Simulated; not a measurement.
The system is GaSb wire along [110], 6 atoms a period, H-terminated.

The cell holds 14 atoms: 3 Sb, 8 H and 3 Ga. Its edges and angles: a = 13.380 Å, b = 14.049 Å, c = 4.481 Å, α = 90.0°, β = 90.0°, γ = 90.0°. Vacuum lies along a and b. The structure's axis is c.

```xyz
14
Lattice="13.3800 0.0000 0.0000 0.0000 14.0490 0.0000 0.0000 0.0000 4.4813" Properties=species:S:1:pos:R:3
Sb    5.7565    9.2948    0.0000
H     7.0887   10.3762    0.0000
Ga    7.1026    7.0244    0.0000
H     4.0664    2.7345    2.2407
H     3.1885    5.3697    2.2407
H     4.0664   11.3144    2.2407
H     3.1885    8.6792    2.2407
Ga    4.3048    4.2784    2.2407
Ga    4.3048    9.7705    2.2407
Sb    8.6240    7.0244    2.2407
H     9.7573    5.7418    2.2407
H     9.7573    8.3071    2.2407
Sb    5.7565    4.7541    0.0000
H     7.0887    3.6726    0.0000
```

Method: DFT PBE, plane waves, PAW; bands of a perfect wire; PAW set soft_1. Settings: cutoff 420 eV, 1×1×18 k-mesh, Fermi-Dirac occupations, smearing width 0.05 eV, PAW set soft 1. Spin-orbit coupling is left out.

Q: Give the electronic bands at this level of theory.

The 92 valence electrons fill 46 bands exactly, which allows a gap. The path shows a direct gap of 1.78 eV (valence top at Γ, conduction bottom at Γ).

Electronic bands along the path, in eV, zero at the Fermi level:

| point | band 43 | band 44 | band 45 | band 46 | band 47 | band 48 | band 49 | band 50 |
| --- | --- | --- | --- | --- | --- | --- | --- | --- |
| Γ | -2.06 | -1.68 | -1.03 | -0.89 | 0.88 | 1.74 | 1.76 | 2.61 |
| halfway | -2.25 | -2.20 | -1.64 | -1.63 | 2.00 | 2.25 | 2.26 | 2.94 |
| Z | -2.41 | -2.29 | -2.16 | -2.14 | 1.77 | 2.15 | 2.34 | 2.83 |

Cost of the run (SCF, bands and DOS, PBE, Ga3Sb3H8, 14 atoms, k-mesh 1×1×18, cutoff 420 eV): 46 s of wall time on 4 threads of Intel Xeon Platinum 8375C at 2.90GHz (Ice Lake), shared host.

[Logs are printed without paths, hosts, clocks, repeated set-up lines and the standing remarks that a program may print on its own settings, such as how far it seeks lower states.]

[Hosts, paths, dates, database ids (printed as entryN), source tags and the programs' standing remarks are cut or masked in the printed files.]
